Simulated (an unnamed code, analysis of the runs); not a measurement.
# linear Zr chain: one bond drawn out, part 4 of 5

How fast does the current decay across a gap in a linear Zr chain?

unnamed code; DFT revPBE, plane waves, PAW; relaxation of a chain's period (the session's first sound run).

So far, conductance of the junction (G₀): step 4 (transmission, stretch of the bond -0.2 Å) 3.95; step 5 (stretch of the bond 0.3 Å) 3.49; step 7 (stretch of the bond 0.7 Å) 1.44; step 8 (stretch of the bond 1.2 Å) 0.769.

### Step 9. The open system, stretch of the bond 1.8 Å

Level of this step: DFT revPBE, plane waves, PAW; transmission of a junction in a chain (unnamed code).

The bond is now opened by 1.8 Å, the other bonds kept.

The cell differs from the one that the last finished run ended in (c 31.929 → 32.529 Å).

input.yaml

```yaml
crystal:
  lattice:
    - [7.5, 0.0, 0.0]
    - [0.0, 7.5, 0.0]
    - [0.0, 0.0, 32.5290788838]
  atoms:
    - { symbol: Zr, position: [0.5, 0.5, 0.0], spin: 0.22 }
    - { symbol: Zr, position: [0.5, 0.5, 0.078722075], spin: 0.22 }
    - { symbol: Zr, position: [0.5, 0.5, 0.157444149], spin: 0.22 }
    - { symbol: Zr, position: [0.5, 0.5, 0.236166224], spin: 0.22 }
    - { symbol: Zr, position: [0.5, 0.5, 0.314888298], spin: 0.22 }
    - { symbol: Zr, position: [0.5, 0.5, 0.393610373], spin: 0.22 }
    - { symbol: Zr, position: [0.5, 0.5, 0.527667553], spin: 0.22 }
    - { symbol: Zr, position: [0.5, 0.5, 0.606389627], spin: 0.22 }
    - { symbol: Zr, position: [0.5, 0.5, 0.685111702], spin: 0.22 }
    - { symbol: Zr, position: [0.5, 0.5, 0.763833776], spin: 0.22 }
    - { symbol: Zr, position: [0.5, 0.5, 0.842555851], spin: 0.22 }
    - { symbol: Zr, position: [0.5, 0.5, 0.921277925], spin: 0.22 }
magnetization:
  spin_polarized: true
kpoints:
  mp_grid: { grid: [1, 1, 4] }
scf:
  occupations: { method: fermi_dirac, width: 0.05 }
hamiltonian:
  xc: revpbe
output:
  transmission:
    e_range: [-2, 2]
    de: 0.035
    kmesh: [1, 1]
    reduced_basis: true
    leads: [[11, 0]]
  dos: { projected: true, e_range: [-4, 3] }
  write_potential: true
  write_density: true
  volumetric_format: npy
  elf: true
```

The run is started by

```console
dft run input.yaml --threads 4 --pin off --max-ram 8192MiB --backend cpu --events-out ev --progress --plain --runs-dir out
```

Numbers of over 12 decimals in the logs are rounded to 6 here.

The log of the run:

```text
[...]
Crystal: 12 atoms, lattice volume = 1829.761 Å³
Basis set: ecut = 420 eV, 35765 PW (Γ)
Bands: 88, of which v1, the nominal top of the filled ones, is band 72 counted from 1 (71 counted from 0)
Symmetry: 16 space group operations
[...]
k-points: 3 of 4
[...]
Starting moments: Σ|m| = 2.64 μB on 12 of 12 sites
[...]
filled         : 38.9 meV under the level at which it is neutral
    channels       : 5.000000e0 up, 4.000000e0 down
[...]
junction   : crystal 0 to crystal 0, -0.58 to 29.39 Å
    transmission   : 9.193765e-1 up, 3.599789e-1 down
[...]
conductance    : 8.9165e13 S/m² at 300 K (8.9568e13 on every other energy)
[...]
resistance     : 9.4387e-3 Ω µm² beyond half of each lead's own
[key lines of the parts left out:]
SCF converged after 25 iterations
Magnetization: 9.7524 μB (76.8762 up, 67.1238 down)
Free energy (F): -50221.739243 eV
Fermi energy:    -0.618019 eV
```

It took 2.6 min on 4 threads of Intel Xeon Platinum 8259CL at 2.50GHz (Skylake/Cascade Lake), shared host; peak memory 3.7 GiB.

Transmission against energy, zero at the Fermi level:

| energy (eV) | spin up | spin down |
| --- | --- | --- |
| -2.000 | 0.832 | 0.148 |
| -1.895 | 0.796 | 0.126 |
| -1.790 | 0.593 | 0.0996 |
| -1.685 | 0.436 | 0.0945 |
| -1.615 | 0.394 | 0.103 |
| -1.510 | 0.418 | 0.140 |
| -1.405 | 0.654 | 0.227 |
| -1.300 | 0.851 | 0.403 |
| -1.195 | 0.899 | 0.634 |
| -1.090 | 0.798 | 0.751 |
| -0.985 | 0.586 | 0.777 |
| -0.915 | 0.493 | 0.771 |
| -0.810 | 0.430 | 0.761 |
| -0.705 | 0.414 | 0.668 |
| -0.600 | 0.338 | 0.735 |
| -0.495 | 0.300 | 0.985 |
| -0.390 | 0.340 | 0.850 |
| -0.285 | 0.450 | 0.519 |
| -0.215 | 0.569 | 0.406 |
| -0.110 | 0.761 | 0.343 |
| -0.005 | 0.919 | 0.360 |
| 0.100 | 1.08 | 0.455 |
| 0.205 | 1.04 | 0.670 |
| 0.310 | 1.11 | 0.989 |
| 0.415 | 1.03 | 1.17 |
| 0.485 | 1.02 | 1.28 |
| 0.590 | 1.07 | 1.68 |
| 0.660 | 1.11 | 1.82 |
| 0.695 | 1.14 | 1.77 |
| 0.765 | 1.16 | 1.56 |
| 0.800 | 1.16 | 1.45 |
| 0.905 | 1.12 | 1.24 |
| 1.010 | 1.09 | 1.15 |
| 1.115 | 1.07 | 1.13 |
| 1.185 | 1.08 | 1.15 |
| 1.290 | 1.17 | 1.32 |
| 1.325 | 1.18 | 1.45 |
| 1.395 | 1.02 | 1.86 |
| 1.465 | 1.01 | 2.18 |
| 1.500 | 1.01 | 1.23 |
| 1.605 | 1.01 | 1.16 |
| 1.710 | 1.01 | 1.13 |
| 1.815 | 1.01 | 1.13 |
| 1.885 | 1.01 | 1.15 |

The conductance is 0.647 G₀, with 5 spin-up and 4 spin-down channels open in the lead. The conductance is 0.84 times that of the last run that gave one. The lead's Hamiltonian steps by 378.7 meV, which the program calls too much for a lead. The largest term of the program's error estimate is 72 %.

### Step 10. Conductance and thermopower from T(E)

This step: Landauer integrals over the computed T(E), interpolated linearly between its energies (analysis of the runs above).

This step gave:

- conductance at 300 K, interpolated from T(E): 0.6449 G₀
- thermopower at 300 K: -10.04 μV/K
- Lorenz number over L0: 1.006
- spin polarisation of the transmission: 43.59 %

T(E) held rigid; rough near sharp steps of T(E). Conductance at 300 K against shift of the leads' level:

shift of the leads' level (eV), conductance at 300 K (G₀) and a bar from the least value:
```
    -1.65       0.26 
    -1.55       0.27 
    -1.45       0.36 ###
    -1.40       0.45 #####
    -1.30       0.62 #########
    -1.20       0.74 ############
    -1.10       0.77 #############
    -1.05       0.74 ############
    -0.95       0.66 ##########
    -0.85       0.61 #########
    -0.75       0.57 ########
    -0.65       0.54 #######
    -0.60       0.55 #######
    -0.50       0.62 #########
    -0.40       0.60 #########
    -0.30       0.51 ######
    -0.20       0.50 ######
    -0.15       0.53 #######
    -0.05       0.60 #########
     0.05       0.69 ###########
     0.15       0.80 ##############
     0.20       0.86 ###############
     0.30       1.02 ###################
     0.40       1.10 #####################
     0.50       1.19 ########################
     0.60       1.37 ############################
     0.65       1.43 ##############################
     0.75       1.38 ############################
     0.85       1.24 #########################
     0.95       1.15 #######################
     1.05       1.11 ######################
     1.10       1.11 ######################
     1.20       1.14 ######################
     1.30       1.27 ##########################
     1.40       1.44 ##############################
     1.45       1.44 ##############################
     1.55       1.13 ######################
     1.65       1.08 #####################
```

T(E) held rigid; rough near sharp steps of T(E). The thermopower at 300 K by shift of the leads' level:

```
shift of the leads' level (eV)  thermopower at 300 K (μV/K)
                         -1.65                         6.64
                         -1.55                        -12.0
                         -1.45                        -30.7
                         -1.40                        -29.9
                         -1.30                        -16.9
                         -1.20                        -8.56
                         -1.10                         3.56
                         -1.05                         7.18
                         -0.95                         7.63
                         -0.85                         4.64
                         -0.75                         5.77
                         -0.65                       -0.463
                         -0.60                        -6.48
                         -0.50                        -5.67
                         -0.40                         10.4
                         -0.30                         8.12
                         -0.20                        -5.13
                         -0.15                        -8.68
                         -0.05                        -10.0
                          0.05                        -11.0
                          0.15                        -10.1
                          0.20                        -12.0
                          0.30                        -9.37
                          0.40                        -4.12
                          0.50                        -9.31
                          0.60                        -7.89
                          0.65                        -2.60
                          0.75                         6.34
                          0.85                         6.90
                          0.95                         4.02
                          1.05                         1.31
                          1.10                       -0.167
                          1.20                        -4.90
                          1.30                        -9.36
                          1.40                        -5.17
                          1.45                         8.92
                          1.55                         10.3
                          1.65                         1.49
```

The two levels move by half the bias each and T(E) is held rigid. Table of current from the zero-bias T(E) by bias:

| bias (V) | current from the zero-bias T(E) (μA) |
| --- | --- |
| 0.000 | 0 |
| 0.100 | 5.00 |
| 0.200 | 10.0 |
| 0.300 | 15.2 |
| 0.400 | 20.3 |
| 0.500 | 25.7 |
| 0.600 | 31.5 |
| 0.700 | 37.5 |
| 0.800 | 44.0 |
| 0.900 | 50.7 |
| 1.000 | 57.6 |
| 1.100 | 64.7 |
| 1.200 | 72.1 |
| 1.300 | 79.6 |
| 1.400 | 87.2 |
| 1.500 | 94.8 |
| 1.600 | 102 |
| 1.700 | 110 |
| 1.800 | 117 |
| 1.900 | 124 |
| 2.000 | 131 |

The thermopower is -10.0 μV/K. The Lorenz ratio is 1.01, where the Wiedemann-Franz law gives 1. Moving the level by up to 0.1 eV either way gives -11 to -10 μV/K.

### Step 11. Transmission between the leads, stretch of the bond 2.5 Å

This step: DFT revPBE, plane waves, PAW; transmission of a junction in a chain (unnamed code).

The bond is now opened by 2.5 Å, the other bonds kept.

The cell differs from the one that the last finished run ended in (c 32.529 → 33.229 Å).

input.yaml

```yaml
crystal:
  lattice:
    - [7.5, 0.0, 0.0]
    - [0.0, 7.5, 0.0]
    - [0.0, 0.0, 33.2290788838]
  atoms:
    - { symbol: Zr, position: [0.5, 0.5, 0.0], spin: 0.22 }
    - { symbol: Zr, position: [0.5, 0.5, 0.077063724], spin: 0.22 }
    - { symbol: Zr, position: [0.5, 0.5, 0.154127449], spin: 0.22 }
    - { symbol: Zr, position: [0.5, 0.5, 0.231191173], spin: 0.22 }
    - { symbol: Zr, position: [0.5, 0.5, 0.308254897], spin: 0.22 }
    - { symbol: Zr, position: [0.5, 0.5, 0.385318621], spin: 0.22 }
    - { symbol: Zr, position: [0.5, 0.5, 0.537617654], spin: 0.22 }
    - { symbol: Zr, position: [0.5, 0.5, 0.614681379], spin: 0.22 }
    - { symbol: Zr, position: [0.5, 0.5, 0.691745103], spin: 0.22 }
    - { symbol: Zr, position: [0.5, 0.5, 0.768808827], spin: 0.22 }
    - { symbol: Zr, position: [0.5, 0.5, 0.845872551], spin: 0.22 }
    - { symbol: Zr, position: [0.5, 0.5, 0.922936276], spin: 0.22 }
magnetization:
  spin_polarized: true
kpoints:
  mp_grid: { grid: [1, 1, 4] }
scf:
  occupations: { method: fermi_dirac, width: 0.05 }
hamiltonian:
  xc: revpbe
output:
  transmission:
    e_range: [-2, 2]
    de: 0.035
    kmesh: [1, 1]
    reduced_basis: true
    leads: [[11, 0]]
  dos: { projected: true, e_range: [-4, 3] }
  write_potential: true
  write_density: true
  volumetric_format: npy
```

The log of the run:

```text
[...]
Crystal: 12 atoms, lattice volume = 1869.136 Å³
Basis set: ecut = 420 eV, 36583 PW (Γ)
Bands: 88, of which v1, the nominal top of the filled ones, is band 72 counted from 1 (71 counted from 0)
Symmetry: 16 space group operations
[...]
k-points: 3 of 4
[...]
Starting moments: Σ|m| = 2.64 μB on 12 of 12 sites
[...]
filled         : 34.8 meV under the level at which it is neutral
    channels       : 5.000000e0 up, 4.000000e0 down
[...]
junction   : crystal 0 to crystal 0, -0.58 to 30.09 Å
    transmission   : 5.277034e-1 up, 6.600377e-1 down
[...]
conductance    : 8.3213e13 S/m² at 300 K (8.3634e13 on every other energy)
[...]
resistance     : 1.0342e-2 Ω µm² beyond half of each lead's own
[key lines of the parts left out:]
SCF converged after 26 iterations
Magnetization: 9.5566 μB (76.7783 up, 67.2217 down)
Free energy (F): -50221.471791 eV
Fermi energy:    -0.671359 eV
```

It took 2.8 min on 4 threads; peak memory 3.7 GiB; 10 min of CPU time.

Transmission against energy, zero at the Fermi level:

```csv
energy (eV),spin up,spin down
-2.00,0.234,0.0327
-1.93,0.296,0.0311
-1.90,0.292,0.0288
-1.79,0.213,0.0234
-1.69,0.152,0.0224
-1.58,0.135,0.0264
-1.48,0.159,0.0377
-1.37,0.251,0.0637
-1.23,0.446,0.147
-1.12,0.412,0.248
-1.02,0.262,0.302
-0.92,0.162,0.324
-0.81,0.124,0.336
-0.70,0.112,0.282
-0.60,0.101,0.298
-0.49,0.102,0.468
-0.39,0.126,0.864
-0.28,0.181,0.954
-0.18,0.280,0.718
-0.07,0.425,0.632
-0.01,0.528,0.660
0.07,0.610,0.749
0.17,0.677,0.951
0.28,0.699,0.985
0.38,0.705,0.829
0.48,0.728,0.788
0.59,0.775,0.908
0.69,0.831,1.01
0.80,0.876,1.01
0.91,0.899,1.01
1.01,0.909,1.02
1.11,0.909,1.03
1.22,0.905,1.05
1.36,0.884,1.14
1.47,0.862,1.21
1.57,0.866,1.03
1.68,0.885,1.03
1.78,0.913,1.03
1.89,0.943,1.05
1.99,0.967,1.08
```

The conductance is 0.604 G₀, with 5 spin-up and 4 spin-down channels open in the lead. The conductance is 0.93 times that of the last run that gave one. The lead's Hamiltonian steps by 340.3 meV, which the program calls too much for a lead. The largest term of the program's error estimate is 93 %.

### Step 12. The open system, stretch of the bond 3.3 Å

The bond is now opened by 3.3 Å, the other bonds kept.

The cell differs from the one that the last finished run ended in (c 33.229 → 34.029 Å).

input.yaml, the sections that differ from step 11:

```yaml
crystal:
  lattice:
    - [7.5, 0.0, 0.0]
    - [0.0, 7.5, 0.0]
    - [0.0, 0.0, 34.0290788838]
  atoms:
    - { symbol: Zr, position: [0.5, 0.5, 0.0], spin: 0.22 }
    - { symbol: Zr, position: [0.5, 0.5, 0.07525201], spin: 0.22 }
    - { symbol: Zr, position: [0.5, 0.5, 0.150504019], spin: 0.22 }
    - { symbol: Zr, position: [0.5, 0.5, 0.225756029], spin: 0.22 }
    - { symbol: Zr, position: [0.5, 0.5, 0.301008039], spin: 0.22 }
    - { symbol: Zr, position: [0.5, 0.5, 0.376260048], spin: 0.22 }
    - { symbol: Zr, position: [0.5, 0.5, 0.548487942], spin: 0.22 }
    - { symbol: Zr, position: [0.5, 0.5, 0.623739952], spin: 0.22 }
    - { symbol: Zr, position: [0.5, 0.5, 0.698991961], spin: 0.22 }
    - { symbol: Zr, position: [0.5, 0.5, 0.774243971], spin: 0.22 }
    - { symbol: Zr, position: [0.5, 0.5, 0.849495981], spin: 0.22 }
    - { symbol: Zr, position: [0.5, 0.5, 0.92474799], spin: 0.22 }
# magnetization, kpoints, scf, hamiltonian, output: as in step 11
```

The log of the run:

```text
[...]
Crystal: 12 atoms, lattice volume = 1914.136 Å³
Basis set: ecut = 420 eV, 37457 PW (Γ)
Bands: 88, of which v1, the nominal top of the filled ones, is band 72 counted from 1 (71 counted from 0)
Symmetry: 16 space group operations
[...]
k-points: 3 of 4
[...]
Starting moments: Σ|m| = 2.64 μB on 12 of 12 sites
[...]
filled         : 29.6 meV under the level at which it is neutral
    channels       : 5.000000e0 up, 4.000000e0 down
[...]
junction   : crystal 0 to crystal 0, -0.58 to 30.89 Å
    transmission   : 2.425002e-1 up, 9.576883e-1 down
[...]
conductance    : 8.1419e13 S/m² at 300 K (8.1814e13 on every other energy)
[...]
resistance     : 9.8421e-3 Ω µm² beyond half of each lead's own
[key lines of the parts left out:]
SCF converged after 52 iterations
Magnetization: 9.1807 μB (76.5903 up, 67.4097 down)
Free energy (F): -50221.311796 eV
Fermi energy:    -0.728606 eV
```

The job ended after 3.6 min (4 threads; peak memory 3.8 GiB; 13 min of CPU time).

Table of transmission by energy, zero at the Fermi level:

```
energy (eV)  spin up  spin down
      -2.00   0.0412    0.00539
      -1.90   0.0621    0.00487
      -1.79   0.0540    0.00418
      -1.69   0.0425    0.00421
      -1.58   0.0394    0.00510
      -1.48   0.0467    0.00735
      -1.37   0.0701     0.0123
      -1.23    0.129     0.0277
      -1.16    0.147     0.0406
      -1.12    0.142     0.0477
      -1.02   0.0953     0.0624
      -0.92   0.0562     0.0716
      -0.81   0.0404     0.0797
      -0.70   0.0359     0.0723
      -0.60   0.0361     0.0782
      -0.49   0.0412      0.117
      -0.39   0.0545      0.234
      -0.28   0.0807      0.533
      -0.18    0.127      0.884
      -0.07    0.194      0.976
      -0.01    0.242      0.958
       0.07    0.284      0.869
       0.17    0.321      0.612
       0.28    0.338      0.416
       0.38    0.356      0.349
       0.48    0.387      0.369
       0.59    0.432      0.444
       0.69    0.486      0.537
       0.80    0.540      0.631
       0.91    0.585      0.712
       1.01    0.615      0.764
       1.11    0.629      0.785
       1.22    0.632      0.786
       1.36    0.628      0.784
       1.47    0.631      0.778
       1.57    0.651      0.773
       1.68    0.686      0.790
       1.78    0.731      0.807
       1.89    0.778      0.816
       1.99    0.817      0.819
```

The conductance is 0.591 G₀, with 5 spin-up and 4 spin-down channels open in the lead. The conductance is 0.98 times that of the last run that gave one. The lead's Hamiltonian steps by 259.0 meV, which the program calls too much for a lead. The largest term of the program's error estimate is 55 %.

### Step 13. Transmission, stretch of the bond 4.2 Å

The bond is now opened by 4.2 Å, the other bonds kept.

The cell differs from the one that the last finished run ended in (c 34.029 → 34.929 Å).

input.yaml, the sections that differ from step 12:

```yaml
crystal:
  lattice:
    - [7.5, 0.0, 0.0]
    - [0.0, 7.5, 0.0]
    - [0.0, 0.0, 34.9290788838]
  atoms:
    - { symbol: Zr, position: [0.5, 0.5, 0.0], spin: 0.22 }
    - { symbol: Zr, position: [0.5, 0.5, 0.073313029], spin: 0.22 }
    - { symbol: Zr, position: [0.5, 0.5, 0.146626058], spin: 0.22 }
    - { symbol: Zr, position: [0.5, 0.5, 0.219939087], spin: 0.22 }
    - { symbol: Zr, position: [0.5, 0.5, 0.293252116], spin: 0.22 }
    - { symbol: Zr, position: [0.5, 0.5, 0.366565145], spin: 0.22 }
    - { symbol: Zr, position: [0.5, 0.5, 0.560121826], spin: 0.22 }
    - { symbol: Zr, position: [0.5, 0.5, 0.633434855], spin: 0.22 }
    - { symbol: Zr, position: [0.5, 0.5, 0.706747884], spin: 0.22 }
    - { symbol: Zr, position: [0.5, 0.5, 0.780060913], spin: 0.22 }
    - { symbol: Zr, position: [0.5, 0.5, 0.853373942], spin: 0.22 }
    - { symbol: Zr, position: [0.5, 0.5, 0.926686971], spin: 0.22 }
# magnetization, kpoints, scf, hamiltonian, output: as in step 12
```

The log of the run:

```text
[...]
Crystal: 12 atoms, lattice volume = 1964.761 Å³
Basis set: ecut = 420 eV, 38461 PW (Γ)
Bands: 88, of which v1, the nominal top of the filled ones, is band 72 counted from 1 (71 counted from 0)
Symmetry: 16 space group operations
[...]
k-points: 3 of 4
[...]
Starting moments: Σ|m| = 2.64 μB on 12 of 12 sites
[...]
filled         : 21.2 meV under the level at which it is neutral
    channels       : 5.000000e0 up, 4.000000e0 down
[...]
junction   : crystal 0 to crystal 0, -0.58 to 31.79 Å
    transmission   : 7.592325e-2 up, 3.120934e-1 down
[...]
conductance    : 2.5753e13 S/m² at 300 K (2.5841e13 on every other energy)
[...]
resistance     : 3.6421e-2 Ω µm² beyond half of each lead's own
[key lines of the parts left out:]
SCF converged after 57 iterations
Magnetization: 9.1370 μB (76.5685 up, 67.4315 down)
Free energy (F): -50221.260245 eV
Fermi energy:    -0.777000 eV
```

The job ended after 3.6 min (4 threads; peak memory 3.9 GiB).

The conductance is 0.187 G₀, with 5 spin-up and 4 spin-down channels open in the lead. The conductance is 0.32 times that of the last run that gave one. The lead's Hamiltonian steps by 218.0 meV, which the program calls too much for a lead. The largest term of the program's error estimate is 110 %.

[end of part 4 of 5]

[Logs are printed without paths, hosts, clocks, repeated set-up lines and the standing remarks that a program may print on its own settings, such as how far it seeks lower states.]

[Hosts, paths, dates, database ids (printed as entryN), source tags and the programs' standing remarks are cut or masked in the printed files.]
